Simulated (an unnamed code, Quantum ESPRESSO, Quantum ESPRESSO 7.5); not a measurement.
# Screening and band shifts of honeycomb PbTe, 1 layer

Aim: how honeycomb PbTe, 1 layer screens a field along its normal, and what the field does to its bands.

Program: Quantum ESPRESSO 7.5. Level of theory: plane-wave DFT, vdW-DF-cx, GBRV ultrasoft pseudopotentials made under PBE (geometry and cross-check by the unnamed code with PAW datasets; geometry under PBE). Results are calculated unless marked as measured.

## (1) The starting structure

The cell holds 2 atoms: 1 Te and 1 Pb. Cell: a = 4.290 Å, b = 4.290 Å, c = 18.700 Å, α = 90.0°, β = 90.0°, γ = 120.0°. It derives from PbTe. Vacuum lies along c.

This sheet is a model structure: its symmetry is held, and its stability is not tested here.

## (2) Relaxation with the unnamed code

A relaxation in the unnamed code fixes the structure of this slab for the runs on it.

input.yaml reads:

```yaml
crystal:
  lattice:
    - [4.29, 0.0, 0.0]
    - [-2.145, 3.7152489822, 0.0]
    - [0.0, 0.0, 18.7]
  atoms:
    - { symbol: Te, position: [0.6666666667, 0.3333333333, 0.4545454545] }
    - { symbol: Pb, position: [0.3333333333, 0.6666666667, 0.5454545455] }
kpoints:
  mp_grid: { grid: [6, 6, 1] }
hamiltonian:
  xc: pbe
scf:
  occupations: { method: fermi_dirac, width: 0.05 }
  convergence: { dr2_threshold: 1.0e-08 }
efield:
  axis: 3
  dipole_correction: true
  ramp_position: 0.97
  ramp_width: 0.04
relax:
  f_tol: 0.01
  cell: { fix: [c, alpha, beta] }
output:
  write_potential: true
  write_density: true
  volumetric_format: npy
```

Command:

```
> dft run input.yaml --threads 4 --pin off --max-ram 8192MiB --backend cpu --events-out ev --progress --plain --runs-dir out
```

Numbers of over 12 decimals in the logs are rounded to 6 here.

The log of the run:

```text
Warning: relax.cell: scf.convergence.dr2_threshold = 1e-8 eV is looser than the 2e-10 eV advised for a relaxation that steers and ends on the stress (1e-10 eV for each atom of the cell: 2). What an SCF threshold leaves in a stress goes as its square root, and in the free energy as the threshold itself, and one threshold admits the most on a small cell: [figures from the program's tests cut] Set scf.convergence.dr2_threshold to 2e-10 eV or tighter. The threshold is an SCF's pass mark: one that does not reach it within its budget of iterations ends unconverged, or closes short of it on a stop that the run arms, and scf.convergence.dr2_threshold's page says what that costs each kind of run
Engine: dft, aarch64-unknown-linux-gnu
Pseudopotentials: kind: paw
Pseudopotential: Te, paw, valence charge 16, recommended cutoff 420 eV (normal), Te.paw
Pseudopotential: Pb, paw, valence charge 14, recommended cutoff 420 eV (normal), Pb.paw
Functional definition: PBE
  parameter kappa = 0.804
  parameter beta = 0.066725
  exchange = pbe_x(kappa = kappa, mu = beta*pi^2/3)
  correlation = pbe_c(beta = beta)
Crystal: 2 atoms, lattice volume = 298.048 Å³
Basis set: ecut = 420 eV, 5829 PW (Γ), exchange–correlation on 60×60×250 points (8 copies of the dense FFT grid, shifted against one another)
Bands: 19, of which v1, the nominal top of the filled ones, is band 15 counted from 1 (14 counted from 0)
Symmetry: 6 space group operations
Space group: P3m1 (ITA 156), of the structure as read, at distance tolerance 6.7e-5 Å
k-points: 7 of 36 (time reversal used)
Non-local potential: Te, projectors of the file, l = 0: 2, l = 1: 2, l = 2: 2, l = 3: 2
Non-local potential: Pb, projectors of the file, l = 0: 2, l = 1: 2, l = 2: 2, l = 3: 2
PAW form: soft (Blöchl's): semilocal exchange-correlation on the pseudo side does not see the compensation charge
PAW one-centre angular grid: Te, 590 points (default); XC on 64 Gauss nodes
PAW one-centre angular grid: Pb, 590 points (default); XC on 64 Gauss nodes
Initial density: superposition of atomic densities (neutral atoms: chi_scale 0, normalization atom), corrected by the library's trained network
Initial wavefunctions: pseudopotential atomic-orbital guess
Functional: x = pbe(κ = 0.804, μ = 0.219515), c = pbe(β = 0.066725)
SCF iter   1: F=—  HF=-18886.764940 eV  |F-HF|=—  |Δ(HF+E_count)|=         —  Δρ=9.03e-4  dr2=6.73e-3  ethr=1.77e-3  p=0.113 e·Å  D=6.85e-2 V/Å  ΔV_dip=-1.28 eV  dr2_dipole=3.20e-4  V_vac-E_F(+/−)=3.45/4.73 eV  ⟨swp⟩=8.9  Hψ=818  notcnv=0
efield: sawtooth ramp at fractional position 0.9700 (set: `efield.ramp_position`, or a place that a band, a saddle search or an elastic batch's reference lends), width 0.0400; the density the first Hamiltonian is built on has a dipole p = 0.113 e·Å; the dipole correction subtracts the counter field D = 6.85e-2 V/Å, which shifts the + side's vacuum level by -1.28 eV against the − side's; the planar-averaged density in the ramp window peaks in size at 1.3e-6 e/Å³
preconditioner: auto → Resta (q_TF=auto, 1.861 Å⁻¹)  ε∞=1.5  [insulator: Δε(μ)=1.633 eV  Ē_g=13.975 eV  σ=0.050 eV  W_gap=1.00  n_scr=40 (ndim 8)  ℏωp=9.6 eV  f_vac=0.695  D(μ)=0.00/eV (n_scr^D=0)  ε∞_Penn≈1.5  vacuum switching on, ρ_ref=1.4e-2 e/Å³]
SCF iter   2: F=—  HF=-18886.766422 eV  |F-HF|=—  |Δ(HF+E_count)|=   1.48e-3  Δρ=7.21e-4  dr2=1.22e-2  ethr=2.24e-5  p=0.102 e·Å  D=6.19e-2 V/Å  ΔV_dip=-1.16 eV  dr2_dipole=3.30e-3  V_vac-E_F(+/−)=3.51/4.67 eV  ⟨swp⟩=2.7  Hψ=294  notcnv=0
SCF iter   3: F=—  HF=-18886.765414 eV  |F-HF|=—  |Δ(HF+E_count)|=   1.01e-3  Δρ=4.20e-4  dr2=2.96e-3  ethr=2.24e-5  p=0.120 e·Å  D=7.27e-2 V/Å  ΔV_dip=-1.36 eV  dr2_dipole=5.13e-4  V_vac-E_F(+/−)=3.40/4.76 eV  ⟨swp⟩=2.7  Hψ=198  notcnv=0
SCF iter   4: F=—  HF=-18886.765646 eV  |F-HF|=—  |Δ(HF+E_count)|=   2.32e-4  Δρ=1.58e-4  dr2=2.05e-4  ethr=9.86e-6  p=0.117 e·Å  D=7.13e-2 V/Å  ΔV_dip=-1.33 eV  dr2_dipole=1.85e-5  V_vac-E_F(+/−)=3.42/4.76 eV  ⟨swp⟩=2.0  Hψ=169  notcnv=0
SCF iter   5: F=—  HF=-18886.765801 eV  |F-HF|=—  |Δ(HF+E_count)|=   1.55e-4  Δρ=6.31e-5  dr2=1.99e-5  ethr=6.82e-7  p=0.118 e·Å  D=7.15e-2 V/Å  ΔV_dip=-1.34 eV  dr2_dipole=1.46e-6  V_vac-E_F(+/−)=3.43/4.76 eV  ⟨swp⟩=2.0  Hψ=178  notcnv=0
SCF iter   6: F=—  HF=-18886.765809 eV  |F-HF|=—  |Δ(HF+E_count)|=   7.70e-6  Δρ=1.06e-5  dr2=4.64e-7  ethr=6.64e-8  p=0.118 e·Å  D=7.14e-2 V/Å  ΔV_dip=-1.34 eV  dr2_dipole=2.20e-11  V_vac-E_F(+/−)=3.43/4.77 eV  ⟨swp⟩=3.0  Hψ=250  notcnv=0
SCF iter   7: F=—  HF=-18886.765709 eV  |F-HF|=—  |Δ(HF+E_count)|=   9.98e-5  Δρ=2.23e-6  dr2=1.74e-8  ethr=1.55e-9  p=0.118 e·Å  D=7.15e-2 V/Å  ΔV_dip=-1.34 eV  dr2_dipole=7.91e-11  V_vac-E_F(+/−)=3.43/4.77 eV  ⟨swp⟩=2.0  Hψ=238  notcnv=0
SCF iter   8: F=-18886.765709 eV  HF=-18886.765709 eV  |F-HF|=4.15e-10  |Δ(HF+E_count)|=   2.03e-8  Δρ=5.64e-7  dr2=1.21e-9  ethr=3.33e-11  p=0.118 e·Å  D=7.15e-2 V/Å  ΔV_dip=-1.34 eV  dr2_dipole=1.18e-11  V_vac-E_F(+/−)=3.43/4.77 eV  ⟨swp⟩=9.0  Hψ=823  notcnv=0
SCF 1 converged in 8 iterations: F = -18886.765709 eV  dr2 = 1.21e-9
  greatest PAW one-centre occupation: 0.998 electrons in one spin orbital (limit 2), on the Te atom at site 0 (counted from 0), in its partial waves of l = 2
relax step   1: F+E_penalty+E_count = -18886.76570881 eV  Δ(F+E_penalty+E_count) = +0.000e0 eV  max|allowed force component| = 2.840e-2 eV/Å  Δτ_max = 0.0000 Å  P = +0.107 GPa  Ω = 298.048 Å³  fix = [c, alpha, beta]  reactions: c +0.026 GPa  (8 SCF iters, accepted)
Crystal: 2 atoms, lattice volume = 300.864 Å³
Basis set: ecut = 420 eV, 5853 PW (Γ), exchange–correlation on 60×60×250 points (8 copies of the dense FFT grid, shifted against one another)
Initial density: handed on by an earlier stage of this run
Initial wavefunctions: those handed on with the density
iter 1 solved again at ethr=9.18e-7 eV; its pass at ethr=3.10e-3 eV (dr2=2.75e-4 eV) is discarded
SCF iter   1: F=—  HF=-18886.767625 eV  |F-HF|=—  |Δ(HF+E_count)|=         —  Δρ=1.26e-4  dr2=2.45e-4  ethr=9.18e-7  p=0.119 e·Å  D=7.15e-2 V/Å  ΔV_dip=-1.34 eV  dr2_dipole=6.30e-5  V_vac-E_F(+/−)=3.45/4.79 eV  ⟨swp⟩=3.3  Hψ=926  notcnv=0
[...]
SCF iter   4: F=—  HF=-18886.767975 eV  |F-HF|=—  |Δ(HF+E_count)|=   1.76e-5  Δρ=4.66e-5  dr2=5.43e-5  ethr=2.99e-7  p=0.126 e·Å  D=7.44e-2 V/Å  ΔV_dip=-1.39 eV  dr2_dipole=1.28e-5  V_vac-E_F(+/−)=3.51/4.90 eV  ⟨swp⟩=3.0  Hψ=206  notcnv=0
SCF iter   5: F=—  HF=-18886.767964 eV  |F-HF|=—  |Δ(HF+E_count)|=   1.14e-5  Δρ=1.46e-5  dr2=3.52e-6  ethr=1.81e-7  p=0.125 e·Å  D=7.40e-2 V/Å  ΔV_dip=-1.38 eV  dr2_dipole=7.97e-7  V_vac-E_F(+/−)=3.52/4.90 eV  ⟨swp⟩=1.4  Hψ=136  notcnv=0
SCF iter   6: F=—  HF=-18886.767871 eV  |F-HF|=—  |Δ(HF+E_count)|=   9.35e-5  Δρ=3.01e-6  dr2=7.97e-8  ethr=1.17e-8  p=0.125 e·Å  D=7.39e-2 V/Å  ΔV_dip=-1.38 eV  dr2_dipole=1.50e-8  V_vac-E_F(+/−)=3.52/4.90 eV  ⟨swp⟩=1.9  Hψ=142  notcnv=0
SCF iter   7: F=-18886.767871 eV  HF=-18886.767871 eV  |F-HF|=5.13e-10  |Δ(HF+E_count)|=   1.95e-8  Δρ=6.43e-7  dr2=1.16e-9  ethr=3.33e-11  p=0.125 e·Å  D=7.39e-2 V/Å  ΔV_dip=-1.38 eV  dr2_dipole=7.61e-11  V_vac-E_F(+/−)=3.52/4.90 eV  ⟨swp⟩=7.4  Hψ=881  notcnv=0
SCF 3 converged in 7 iterations: F = -18886.767871 eV  dr2 = 1.16e-9
relax step   3: F+E_penalty+E_count = -18886.76787055 eV  Δ(F+E_penalty+E_count) = -3.871e-4 eV  max|allowed force component| = 6.329e-2 eV/Å  Δτ_max = 0.0147 Å  P = +0.028 GPa  Ω = 305.895 Å³  energy of the carried Pulay correction = -2.405e-4 eV  fix = [c, alpha, beta]  reactions: c +0.055 GPa  (7 SCF iters, accepted)
[...]
relax step   4: F+E_penalty+E_count = -18886.76827609 eV  Δ(F+E_penalty+E_count) = -4.055e-4 eV  max|allowed force component| = 8.006e-3 eV/Å  Δτ_max = 0.0071 Å  P = -0.008 GPa  Ω = 305.017 Å³  energy of the carried Pulay correction = -2.140e-4 eV  fix = [c, alpha, beta]  reactions: c -0.007 GPa  (6 SCF iters, accepted)
Initial wavefunctions: pseudopotential atomic-orbital guess (no wavefunctions were taken with the density)
iter 1 solved again at ethr=5.07e-7 eV; its pass at ethr=3.10e-3 eV (dr2=1.52e-4 eV) is discarded
SCF iter   1: F=—  HF=-18886.766660 eV  |F-HF|=—  |Δ(HF+E_count)|=         —  Δρ=7.43e-5  dr2=5.05e-7  ethr=5.07e-7  p=0.125 e·Å  D=7.41e-2 V/Å  ΔV_dip=-1.39 eV  dr2_dipole=2.35e-9  V_vac-E_F(+/−)=3.49/4.88 eV  ⟨swp⟩=3.7  Hψ=1170  notcnv=0
efield: sawtooth ramp at fractional position 0.9700 (set: `efield.ramp_position`, or a place that a band, a saddle search or an elastic batch's reference lends), width 0.0400; the density the first Hamiltonian is built on has a dipole p = 0.125 e·Å; the dipole correction subtracts the counter field D = 7.41e-2 V/Å, which shifts the + side's vacuum level by -1.39 eV against the − side's; the planar-averaged density in the ramp window peaks in size at 8.4e-7 e/Å³
preconditioner: auto → Resta (q_TF=auto, 1.854 Å⁻¹)  ε∞=1.5  [insulator: Δε(μ)=1.606 eV  Ē_g=13.879 eV  σ=0.050 eV  W_gap=1.00  n_scr=40 (ndim 8)  ℏωp=9.5 eV  f_vac=0.696  D(μ)=0.00/eV (n_scr^D=0)  ε∞_Penn≈1.5  vacuum switching on, ρ_ref=1.4e-2 e/Å³]
SCF iter   2: F=—  HF=-18886.767879 eV  |F-HF|=—  |Δ(HF+E_count)|=   1.22e-3  Δρ=3.72e-5  dr2=1.45e-7  ethr=1.68e-9  p=0.125 e·Å  D=7.41e-2 V/Å  ΔV_dip=-1.39 eV  dr2_dipole=5.59e-9  V_vac-E_F(+/−)=3.49/4.88 eV  ⟨swp⟩=3.0  Hψ=280  notcnv=0
SCF iter   3: F=—  HF=-18886.768437 eV  |F-HF|=—  |Δ(HF+E_count)|=   5.59e-4  Δρ=9.79e-6  dr2=3.62e-7  ethr=4.82e-10  p=0.125 e·Å  D=7.41e-2 V/Å  ΔV_dip=-1.39 eV  dr2_dipole=7.93e-8  V_vac-E_F(+/−)=3.49/4.88 eV  ⟨swp⟩=3.3  Hψ=216  notcnv=0  recentre
SCF iter   4: F=—  HF=-18886.768474 eV  |F-HF|=—  |Δ(HF+E_count)|=   3.71e-5  Δρ=5.73e-6  dr2=6.57e-8  ethr=4.82e-10  p=0.125 e·Å  D=7.41e-2 V/Å  ΔV_dip=-1.39 eV  dr2_dipole=1.82e-8  V_vac-E_F(+/−)=3.49/4.87 eV  ⟨swp⟩=2.7  Hψ=190  notcnv=0
SCF iter   5: F=-18886.768505 eV  HF=-18886.768504 eV  |F-HF|=9.26e-7  |Δ(HF+E_count)|=   2.93e-5  Δρ=6.94e-7  dr2=8.68e-10  ethr=3.33e-11  p=0.125 e·Å  D=7.41e-2 V/Å  ΔV_dip=-1.39 eV  dr2_dipole=4.10e-11  V_vac-E_F(+/−)=3.49/4.87 eV  ⟨swp⟩=11.0  Hψ=942  notcnv=0
SCF 5 converged in 5 iterations: F = -18886.768505 eV  dr2 = 8.68e-10
relax step   5: F+E_penalty+E_count = -18886.76850462 eV  Δ(F+E_penalty+E_count) = -2.285e-4 eV  max|allowed force component| = 8.080e-3 eV/Å  Δτ_max = 0.0000 Å  P = -0.008 GPa  Ω = 305.017 Å³  fix = [c, alpha, beta]  reactions: c -0.007 GPa  stress off target by 8.79e-3 GPa on what of the cell is left free  SCF on the basis re-selected at this cell (its energy is not comparable with the rows above)  (5 SCF iters)
basis re-selected at this cell: Δ(F+E_penalty+E_count) = -2.285e-4 eV, ΔP = -0.000 GPa vs the last step (what re-selecting the basis moved, of the pressure what is left beyond the Pulay correction that the steps carried, after the strain that the cell walked since its last selection, with what the two solves' SCF thresholds leave and, on support functions, any second-order correction that the steps lacked; it is no m [...]
WARN: The output density's exchange-correlation potential varies sharply where the density is thin. Do not read a vacuum level from v_tot or v_xc, or from such a field of the output density. On a cell that repeats whose density bears no net charge and no dipole along the vacuum's axis use v_es (v_loc + v_h of the components); under efield.dipole_correction with no amplitude use v_es + v_field, which holds any externa [...]
SCF converged after 5 iterations
Free energy (F): -18886.768505 eV
Harris-Foulkes:  -18886.768504 eV  (|F-HF|=9.26e-7)
Internal energy: -18886.768505 eV  (E = F + TS)
E sigma→0 (E₀):  -18886.768505 eV
Entropy (-TS):   -0.000000 eV (-0.000 meV/atom)
Fermi energy:    -1.271768 eV
Dipole field:    D = 0.074106 V/Å  (p = 0.124914 e·Å, saw-weighted, corrected)
Work function:   Φ+ = 3.4890 eV   Φ− = 4.8747 eV
Levels:          The Fermi level and band energies are counted from a zero that moves with the ramp; work functions are not
--- Per-component energies (eV) ---
  E_band       = -622.261445
  E_kinetic    = 468.005804
  E_local      = -12983.058698  (includes V_loc(G=0)·N_el)
  E_nonlocal   = 39.595558
  E_hartree    = 6401.697499
  E_xc         = -343.890444
  E_vxc        = -234.884997  (∫ρ·V_xc dr)
  E_paw        = -15068.088539  (= ΣΔE_a)
  E_vpaw       = -715.033760  (= ΣTr[D̂ρ^β])
  E_aug_tail   = -0.000147  (compensation charges beyond the density's cutoff)
  E_efield     = 0.004628  (sawtooth field / dipole correction)
  E_vefield    = -0.281810  (∫n·V_field dr)
  E_ewald      = 2598.965835
  E_smearing   = -0.000000  (= −TS)
  E_closure    = 0.000000  (closes the sum)
  Σ components = -18886.768505   (vs F -18886.768505, Δ=0.00e0)
--- Forces (eV/Å), atoms counted from 1 ---
  atom   1  Te     0.00000000     0.00000000     0.00807673
  atom   2  Pb     0.00000000    -0.00000000    -0.00808410
  max |Σ_I F_I| component: 7.36e-6 eV/Å
--- Stress (GPa, compression-positive) ---
       -0.008791       0.000000       0.000000
        0.000000      -0.008791       0.000000
        0.000000       0.000000      -0.007193
  P = ⅓ Tr σ = -0.0083 GPa (-0.083 kbar)
--- Band table (eV; the first three rows and the last of 7) ---
  k-point 0: bands = [... 11 lower, -8.5782, -2.3340, -2.0962, -2.0962, -0.4887, 1.5726, 1.5726, 2.0663]
  k-point 1: bands = [... 11 lower, -8.6534, -3.3302, -2.4267, -2.2498, -0.0059, 1.3236, 1.8220, 2.4179]
  k-point 2: bands = [... 11 lower, -9.0402, -4.2681, -2.9422, -2.6303, -0.2113, 1.4233, 1.9865, 3.1094]
  k-point 6: bands = [... 11 lower, -9.5697, -4.6182, -3.5822, -3.1928, 0.1485, 1.5583, 1.9249, 4.6914]
--- Relaxed structure (4 steps of the walk, 4 accepted, 1 SCFs on fresh bases) ---
  F+E_penalty+E_count = -18886.76850462 eV   max|allowed force component| = 8.080e-3 eV/Å   (the final SCF, on the basis selected at the relaxed cell)
  cell:  # Å, volume = 305.0165 Å³
    - [4.339859, 0, 0]
    - [-2.169929, 3.758428, 0]
    - [0, 0, 18.7]
  atoms:
    - { symbol: Te, position: [0.666667, 0.333333, 0.455020] }
    - { symbol: Pb, position: [0.333333, 0.666667, 0.544980] }
```

Elapsed: 9.3 s, on 4 threads of Arm Neoverse N1, shared host; peak memory 0.59 GiB.

Relaxation path:

```csv
step,energy less that of the first step (eV),largest force component (eV/Å),pressure (GPa),volume (Å³)
1,0.0000,0.0284,0.11,298.05
2,-0.0018,0.0166,0.04,300.86
3,-0.0022,0.0633,0.03,305.90
4,-0.0026,0.0080,-0.01,305.02
5*,-0.0028,0.0081,-0.01,305.02
```

Relaxation steps marked * repeat the geometry before them on a plane-wave basis chosen anew for their cell, so energy and pressure can jump there.

```csv
cell as run,before,after,change
a (Å),4.290,4.340,+1.2 %
b (Å),4.290,4.340,+1.2 %
```

Final coordinates:

```cif
data_structure
_symmetry_space_group_name_H-M 'P 1'
_symmetry_Int_Tables_number 1
_cell_length_a 4.3399
_cell_length_b 4.3399
_cell_length_c 18.7000
_cell_angle_alpha 90.000
_cell_angle_beta 90.000
_cell_angle_gamma 120.000
_cell_volume 305.02
loop_
_atom_site_label
_atom_site_type_symbol
_atom_site_fract_x
_atom_site_fract_y
_atom_site_fract_z
_atom_site_occupancy
Te1 Te 0.66667 0.33333 0.45502 1
Pb2 Pb 0.33333 0.66667 0.54498 1
```

Read from the output:

```
free energy                                                      : -18886.7685 eV
Fermi energy                                                     : -1.272 eV
gap by band count                                                : 1.608 eV
symmetry operations                                              : 6
dipole along the normal                                          : 0.1249 e·Å
vacuum level at the upper face over a Fermi level inside the gap : 3.489 eV
vacuum level at the lower face over a Fermi level inside the gap : 4.875 eV
```

(Continued in part 2 of 7.)

[Logs are printed without paths, hosts, clocks, repeated set-up lines and the standing remarks that a program may print on its own settings, such as how far it seeks lower states.]

[Hosts, paths, dates, database ids (printed as entryN), source tags and the programs' standing remarks are cut or masked in the printed files.]

[Maps of the electrostatic potential energy from the unnamed code leave out the sawtooth potential of an applied field or a dipole correction, so their vacuum need not be flat; planar profiles and work functions include it.]
